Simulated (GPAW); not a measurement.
Computed results, one entry a study.

```xyz
3
Lattice="3.487 0.000 0.000 -1.743 3.020 0.000 0.000 0.000 14.600" Properties=species:S:1:pos:R:3 subject="Quasiparticle gap of ZrS2 (2H monolayer) in GPAW" method="DFT, LDA, plane waves, PAW (and 1 further level or step)" program="GPAW 26.7.0" settings_of_one_run="cutoff 550 eV, GPAW PAW setups 1.2.1 data release, 9×9×1 k-mesh" cost="5 runs, 7 min in all on 8 MPI ranks of Arm Neoverse V1, shared host (the runs of this entry)" notes="Values taken over the cell’s volume include its vacuum. The start is a generated structure, not a measured one. Limits: no spin-orbit coupling. Bands and cutoff are finite, so the gap is not at the basis limit. The miss can reach some tenths of an eV and take either sign; the mesh is an error of its own." lda_gap="0.83 eV, indirect" g0w0_gap_on_the_mesh="2.33 eV" g0w0_gap_over_the_zone_rigid_shift="2.27 eV" gw_settings="12×12×1 mesh, 116 bands, screening to 48 eV, full frequency, Hilbert transform" known_limits="not at the basis limit; no spin-orbit coupling"
Zr    0.000    2.013    7.300
S     1.743    1.007    8.860
S     1.743    1.007    5.740
```

[Paths, hosts, dates, memory and timing lines, banners, echoed tables and standing remarks are left out of the program output.]

[Logs are printed without paths, hosts, clocks, repeated set-up lines and the standing remarks that a program may print on its own settings, such as how far it seeks lower states.]

[Runs of the session that timed out or met a known fault of the program may be left out.]

[Hosts, paths, dates, database ids (printed as entryN), source tags and the programs' standing remarks are cut or masked in the printed files.]
